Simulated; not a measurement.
# Simulated STM of Pb(111)-(√3×√3)R30°-O, hcp site, part 2 of 2

Wanted: filled- and empty-state images of Pb(111)-(√3×√3)R30°-O, hcp site.

Plane-wave DFT, PBE, built-in PAW (the session's first sound run).

So far, work function, upper face (eV): step 2 (relaxing the slab) 4.45; step 3 (images and spectra) 4.45.

### 4. Another functional: hamiltonian.xc = "rpbe"

This step: plane-wave DFT, RPBE, built-in PAW; Tersoff-Hamann images, but for the change named below.

The geometry is kept and the functional is RPBE; other changes against the main runs: but for the change named below files.

Contents of input.yaml:

```yaml
crystal:
  lattice:
    - [6.0624871134, 0.0, 0.0]
    - [3.0312435567, 5.2502678503, 0.0]
    - [0.0, 0.0, 26.3420433246]
  atoms:
    - { symbol: Pb, position: [-1.7e-09, 0.0, 0.3226780814] }
    - { symbol: Pb, position: [0.333333335, 0.3333333317, 0.3226780814] }
    - { symbol: Pb, position: [0.6666666667, 0.6666666683, 0.3226780814] }
    - { symbol: Pb, position: [0.0, 0.6666666667, 0.431169431] }
    - { symbol: Pb, position: [0.3333333333, 0.0, 0.431169431] }
    - { symbol: Pb, position: [0.6666666667, 0.3333333333, 0.431169431] }
    - { symbol: Pb, position: [0.0, 0.3333333333, 0.5406861079] }
    - { symbol: Pb, position: [0.3333333333, 0.6666666667, 0.5406861079] }
    - { symbol: Pb, position: [0.6666666667, 0.0, 0.5476731789] }
    - { symbol: Pb, position: [0.0061307073, 0.0, 0.6553449441] }
    - { symbol: Pb, position: [0.327202626, 0.3394640406, 0.6553449441] }
    - { symbol: Pb, position: [0.6666666667, 0.6605359594, 0.6553449441] }
    - { symbol: O, position: [0.6666666667, 1.0, 0.6946818493] }
kpoints:
  mp_grid: { grid: [12, 12, 1] }
hamiltonian:
  xc: rpbe
scf:
  occupations: { method: fermi_dirac, width: 0.05 }
  convergence: { dr2_threshold: 1.0e-09 }
  n_extra_bands: 26
efield:
  axis: 3
  dipole_correction: true
  ramp_position: 0.97
  ramp_width: 0.06
output:
  band_densities: [{ e_range: [-0.4, 0] }, { e_range: [0, 0.4] }]
  write_potential: true
  write_density: true
  volumetric_format: npy
```

Command:

```
$ dft run input.yaml --threads 4 --pin off --max-ram 6144MiB --backend cpu --events-out ev --progress --plain --runs-dir out
```

It took 69 s on 4 threads of Arm Neoverse V2, shared host; peak memory 3.2 GiB; 4.5 min of CPU time.

This step gave:

```
energy at zero smearing        : -143627.0150 eV
work function, upper face      : 4.293 eV
work function, lower face      : 3.592 eV
dipole along the normal        : -0.1233 e·Å
decay constant at -0.4 V       : 1.195 Å⁻¹
decay constant at +0.4 V       : 1.143 Å⁻¹
step between the vacuum levels : 0.7011 eV
```

Tip height over the top atom over a1 and a2. Constant current at the density 1.070e-05 e/Å^3, sample bias -0.4 V.

Ten even steps from '0' (2.80 Å) to '9' (3.29 Å):
```
43221122345789999987654
43221112235678999988754
43221111234567899988765
43211111123456788887765
43211000112345677777654
43211000011234556666554
33211000001123445555544
32211000000122334444433
22211000000112233333332
22211100000011222222222
11111111000111122221111
11112211111111111111111
00112222222211111111000
00011222333222221110000
00011223334333322111000
00001233444544433211000
00001233455665554322100
00001234456777665432210
11011223567788776543321
21111123467888887765432
22111123457889998876433
32211123456789999887543
33221122356789999987654
```
Columns: a1 from 0 to 0.978; rows upwards: a2 from 0 to 0.978.

Tip height over the top atom over a1 and a2. Constant current at the density 1.400e-05 e/Å^3, sample bias +0.4 V.

Ten even steps from '_' (2.90 Å) to '@' (3.19 Å):
```
--::::::....::::--==++**##%%@@@@@@@@%%##++==--
--::::........::::--==++**%%@@@@@@@@%%##**++--
--::::..........::::--==++##%%%%@@%%%%##**++==
--::::............::::--==++**##%%%%####**++==
--::::....______....::::--==++****##****++++==
--::::..____________..::::--==++++++++++++==--
--::::..______________..::::----============--
::::::....____________....::::----------------
::::::....______________....::::::::::::::::::
::::::......____________....::::::::::::::::::
................________......::::............
........................................____..
____......::::::......................________
______....::::::::::::::::::::::......________
______....::::::------------::::::....________
________....::------========----::::....______
________....::----====++++++====----::....____
________....::--====++********++====--::....__
..______....::--==++****######****++==--::....
............::--==++**##%%%%%%%%##**++==--::..
::..........::--==++**##%%@@@@@@%%##**++==--::
::::::......::::--==**##%%@@@@@@@@%%##**==----
--::::::....::::--==++**%%@@@@@@@@@@%%**++==--
```
Columns: a1 from 0 to 0.978; rows upwards: a2 from 0 to 0.978.

The work function comes to 4.29 eV, -0.16 eV from the first level.

### 5. Another functional: hamiltonian.xc = "lda"

This step: plane-wave DFT, LDA, built-in PAW; Tersoff-Hamann images, but for the change named below.

The geometry is kept and the functional is LDA; other changes against the main runs: but for the change named below files.

input.yaml: that of step 4 with these lines changed.

```diff
@@ -22,3 +22,3 @@
 hamiltonian:
-  xc: rpbe
+  xc: lda
 scf:
```

Run time: 67 s. Hardware: 4 threads; peak memory 3.1 GiB; 4.4 min of CPU time.

Numbers from this step:

- energy at zero smearing: -139780.1362 eV
- work function, upper face: 4.807 eV
- work function, lower face: 4.058 eV
- dipole along the normal: -0.1318 e·Å
- decay constant at -0.4 V: 1.262 Å⁻¹
- decay constant at +0.4 V: 1.216 Å⁻¹
- step between the vacuum levels: 0.7490 eV

Tip height over the top atom over a1 and a2. Constant current at the density 8.216e-06 e/Å^3, sample bias -0.4 V.

Ten even steps from '0' (2.80 Å) to '9' (3.28 Å):
```
43222222345789999987654
43221112335678999988764
43221111234567899988765
43221111123456788887765
43211000112345677777654
43211000011234556666554
33211000001123445555544
32211000000122334444433
22211000000112233333333
22221110000011222222222
11221111000111222221111
11112221111111122111111
00112222222222221111000
00112223333222222110000
00011233334433322211000
00001233445554433221000
00001233455666554322100
00001234556777665432210
11011224567788876654321
21111223567888888765432
22111223467889998876533
32221223456889999887543
33222222356789999987654
```
Columns: a1 from 0 to 0.978; rows upwards: a2 from 0 to 0.978.

Tip height over the top atom over a1 and a2. Constant current at the density 1.027e-05 e/Å^3, sample bias +0.4 V.

Values in Å, 12 rows by 16 columns, each cell a mean:
```
2.99 2.97 2.96 2.96 2.97 2.98 3.00 3.05 3.09 3.13 3.16 3.16 3.14 3.10 3.05 3.01
3.00 2.97 2.96 2.95 2.95 2.96 2.98 3.01 3.04 3.08 3.11 3.13 3.12 3.10 3.06 3.02
3.00 2.97 2.95 2.94 2.93 2.94 2.95 2.97 2.99 3.02 3.05 3.07 3.08 3.07 3.05 3.02
2.99 2.97 2.95 2.94 2.92 2.92 2.93 2.94 2.96 2.98 3.00 3.01 3.02 3.02 3.02 3.00
2.98 2.97 2.96 2.95 2.93 2.92 2.92 2.93 2.95 2.96 2.97 2.98 2.98 2.98 2.98 2.98
2.96 2.96 2.96 2.96 2.95 2.94 2.94 2.94 2.95 2.96 2.96 2.97 2.96 2.96 2.95 2.95
2.94 2.95 2.96 2.96 2.97 2.96 2.96 2.96 2.96 2.97 2.97 2.96 2.95 2.94 2.93 2.93
2.92 2.93 2.94 2.96 2.97 2.98 2.99 2.99 2.99 2.99 2.98 2.97 2.96 2.94 2.93 2.92
2.92 2.92 2.94 2.95 2.97 3.00 3.01 3.03 3.04 3.04 3.02 3.00 2.98 2.96 2.94 2.93
2.94 2.94 2.94 2.95 2.98 3.00 3.03 3.07 3.09 3.09 3.08 3.06 3.02 2.99 2.96 2.95
2.96 2.96 2.95 2.96 2.98 3.00 3.04 3.08 3.12 3.14 3.14 3.12 3.08 3.04 3.00 2.97
2.98 2.97 2.96 2.97 2.97 2.99 3.02 3.07 3.11 3.15 3.16 3.15 3.12 3.08 3.03 3.00
```
Columns: a1 from 0 to 0.978; rows upwards: a2 from 0 to 0.978.

The work function comes to 4.81 eV, +0.36 eV from the first level.

### 6. The same run with other settings

This step: plane-wave DFT, PBE, built-in PAW; Tersoff-Hamann images.

A run with a changed input: it repeats the earlier run that gave the images with kpoints.mp_grid.grid from [12, 12, 1] to [3, 3, 1]; its output block differs too.

input.yaml: that of step 5 with these lines changed.

```diff
@@ -20,5 +20,5 @@
 kpoints:
-  mp_grid: { grid: [12, 12, 1] }
+  mp_grid: { grid: [3, 3, 1] }
 hamiltonian:
-  xc: lda
+  xc: pbe
 scf:
```

The job ended after 10 s (4 threads; peak memory 1.5 GiB; 40 s of CPU time).

```tsv
quantity	this run	earlier run	difference
work function, upper face (eV)	4.515	4.451	0.064
work function, lower face (eV)	3.903	3.740	0.16
dipole along the normal (e·Å)	-0.1076	-0.1251	0.018
decay constant at -0.4 V (Å⁻¹)	1.214	1.217	-0.0032
corrugation at -0.4 V, setpoint from 3 Å (Å)	0.3353	0.4835	-0.15
decay constant at +0.4 V (Å⁻¹)	1.241	1.167	0.074
corrugation at +0.4 V, setpoint from 3 Å (Å)	0.7564	0.2659	0.49
```

What moves beyond 0.01 in its unit (for the dipole 0.5 % and 5e-5 e·Å, for corrugations under 0.1 Å a tenth of their size): corrugation at +0.4 V, setpoint from 3 Å (+0.49 Å), dipole along the normal (+0.0175 e·Å), work function, lower face (+0.164 eV), corrugation at -0.4 V, setpoint from 3 Å (-0.148 Å) and decay constant at +0.4 V (+0.0741 Å⁻¹), among others.

The change shows in the results, which are not taken further.

### 7. The same run with other settings

Another changed input: it repeats the earlier run that gave the images with scf.mixing.preconditioner to kerker and basis.ecutrho_ratio to 6; its output block differs too.

input.yaml: that of step 6 with these lines changed.

```diff
@@ -20,3 +20,3 @@
 kpoints:
-  mp_grid: { grid: [3, 3, 1] }
+  mp_grid: { grid: [12, 12, 1] }
 hamiltonian:
@@ -27,2 +27,3 @@
   n_extra_bands: 26
+  mixing: { preconditioner: kerker }
 efield:
@@ -37 +38,3 @@
   volumetric_format: npy
+basis:
+  ecutrho_ratio: 6
```

Elapsed: 2.7 min, on 4 threads; peak memory 3.3 GiB.

This step gave:

```yaml
energy_at_zero_smearing: -143441.9919 eV
work_function_upper_face: 4.451 eV
work_function_lower_face: 3.740 eV
dipole_along_the_normal: -0.1251 e·Å
decay_constant_at_minus_0p4_v: 1.217 Å⁻¹
decay_constant_at_plus_0p4_v: 1.167 Å⁻¹
step_between_the_vacuum_levels: 0.7110 eV
```

Tip height over the top atom over a1 and a2. Constant current at the density 9.344e-06 e/Å^3, sample bias -0.4 V.

Ten even steps from '_' (2.80 Å) to '@' (3.29 Å):
```
==--::::::....::::--==++**##%%@@@@@@@@@@%%%%##**++
==--::::::......::::--==++**##%%@@@@@@@@%%%%##**++
==--::::..........::----++**####%%%%@@@@%%%%##**++
==--::::............::--==++**####%%%%%%%%####**++
==--::::....______....::--==++++**##########****++
==--::....__________....::--====++************++==
----::....____________....::--====++++++++++++====
--::::....______________..::::----==============--
--::::......____________....::::------------------
::::::........____________....::::::::------::::::
::::::::........__________......::::::::::::::::::
................................::::::::..........
........::::::::..................................
____......::::::::::::::::::::::::::........______
______....::::::::------::::::::::::........______
______....::::--------------------::::......______
________..::::----==============----::::....______
________....::--====++++++++++++====----::....____
________....::--====++************++====--::....__
..______....::--==++++**##########****++==--::::..
............::--==++**####%%%%%%%%####**++==--::::
::..........::----++**####%%%%@@@@%%%%##**++==--::
::::::......::::--==++**##%%@@@@@@@@%%%%##**++==--
--::::::....::::--==++**##%%@@@@@@@@@@%%%%##**++==
----::::::..::::----++**##%%@@@@@@@@@@@@%%##**++==
```
Columns: a1 from 0 to 0.96; rows upwards: a2 from 0 to 0.96.

Tip height over the top atom over a1 and a2. Constant current at the density 1.225e-05 e/Å^3, sample bias +0.4 V.

Ten even steps from '0' (2.91 Å) to '9' (3.18 Å):
```
3222111222345789999987654
3221111122335678899987654
3221111111234567888887654
3221111111123456677777654
3221100001112344566666554
3221100000112233455555544
3221100000011223344444443
2221100000001122233333333
2221110000000112222233322
2221110000000111222222222
1111111100000111222211111
1111111110001111111111111
1111111111111111111111000
0011122221111111111111000
0001112222222222221110000
0000112222233322222111000
0000112223333333322211000
0000112233444444433221100
0000112233455555544322110
0000111234456666655432211
1111111234566777776543221
1111111234567888887654322
2111112233567889998765432
2221112223457899999876543
2222112223456789999986543
```
Columns: a1 from 0 to 0.96; rows upwards: a2 from 0 to 0.96.

```tsv
quantity	this run	earlier run	difference
work function, upper face (eV)	4.451	4.451	-6.8e-5
work function, lower face (eV)	3.740	3.740	9.5e-5
dipole along the normal (e·Å)	-0.1251	-0.1251	3.0e-5
decay constant at -0.4 V (Å⁻¹)	1.217	1.217	-1.6e-4
corrugation at -0.4 V, setpoint from 3 Å (Å)	0.4855	0.4835	0.0020
decay constant at +0.4 V (Å⁻¹)	1.167	1.167	-1.7e-4
corrugation at +0.4 V, setpoint from 3 Å (Å)	0.2680	0.2659	0.0021
```

Nothing in the table moves by 0.01 in its unit (for the dipole 0.5 % and 5e-5 e·Å). The run took 48 SCF cycles against 9.

### 8. What came out

| Quantity | Value |
| --- | --- |
| work function | 4.45 eV |
| filled states, sample bias -0.05 V, setpoint the mean density at 3 Å | corrugation 0.29 Å, highest 2.0 Å off the nearest upper atom (Pb) |
| filled states, sample bias -0.05 V, setpoint the mean density at 4.5 Å | corrugation 0.20 Å, highest 2.0 Å off the nearest upper atom (Pb) |
| filled states, sample bias -0.4 V, setpoint the mean density at 3 Å | corrugation 0.48 Å, highest over O |
| filled states, sample bias -0.4 V, setpoint the mean density at 4.5 Å | corrugation 0.38 Å, highest over O |
| filled states, sample bias -1.2 V, setpoint the mean density at 3 Å | corrugation 0.28 Å, highest over O |
| filled states, sample bias -1.2 V, setpoint the mean density at 4.5 Å | corrugation 0.14 Å, highest over O |
| empty states, sample bias +0.05 V, setpoint the mean density at 3 Å | corrugation 0.16 Å, highest 2.0 Å off the nearest upper atom (Pb) |
| empty states, sample bias +0.05 V, setpoint the mean density at 4.5 Å | corrugation 0.12 Å, highest 2.0 Å off the nearest upper atom (Pb) |
| empty states, sample bias +0.4 V, setpoint the mean density at 3 Å | corrugation 0.27 Å, highest over O |
| empty states, sample bias +0.4 V, setpoint the mean density at 4.5 Å | corrugation 0.20 Å, highest over O |
| empty states, sample bias +1.2 V, setpoint the mean density at 3 Å | corrugation 0.44 Å, highest 2.0 Å off the nearest upper atom (Pb) |
| empty states, sample bias +1.2 V, setpoint the mean density at 4.5 Å | corrugation 0.33 Å, highest 2.0 Å off the nearest upper atom (Pb) |

In words: The bright spots lie over a site between the upper atoms or, by bias and height, over O in the filled states and over a site between the upper atoms or, by bias and height, over O in the empty states, with corrugations from 0.12 to 0.48 Å. Between 3 and 5 Å the density falls as exp(−2κz) with κ from 1.01 to 1.27 Å⁻¹, so the current drops by a factor of 7.6 to 13 per ångström. Windows of 0.1 eV or less hold few states of the mesh, so their images are sensitive to sampling. The Tersoff-Hamann model takes an s-wave tip and leaves out forces between tip and sample. The in-plane cell was held at the value typed in, not relaxed. Spin-orbit coupling is left out, which matters for the bands of elements this heavy.

[Logs are printed without paths, hosts, clocks, repeated set-up lines and the standing remarks that a program may print on its own settings, such as how far it seeks lower states.]

[Hosts, paths, dates, database ids (printed as entryN), source tags and the programs' standing remarks are cut or masked in the printed files.]
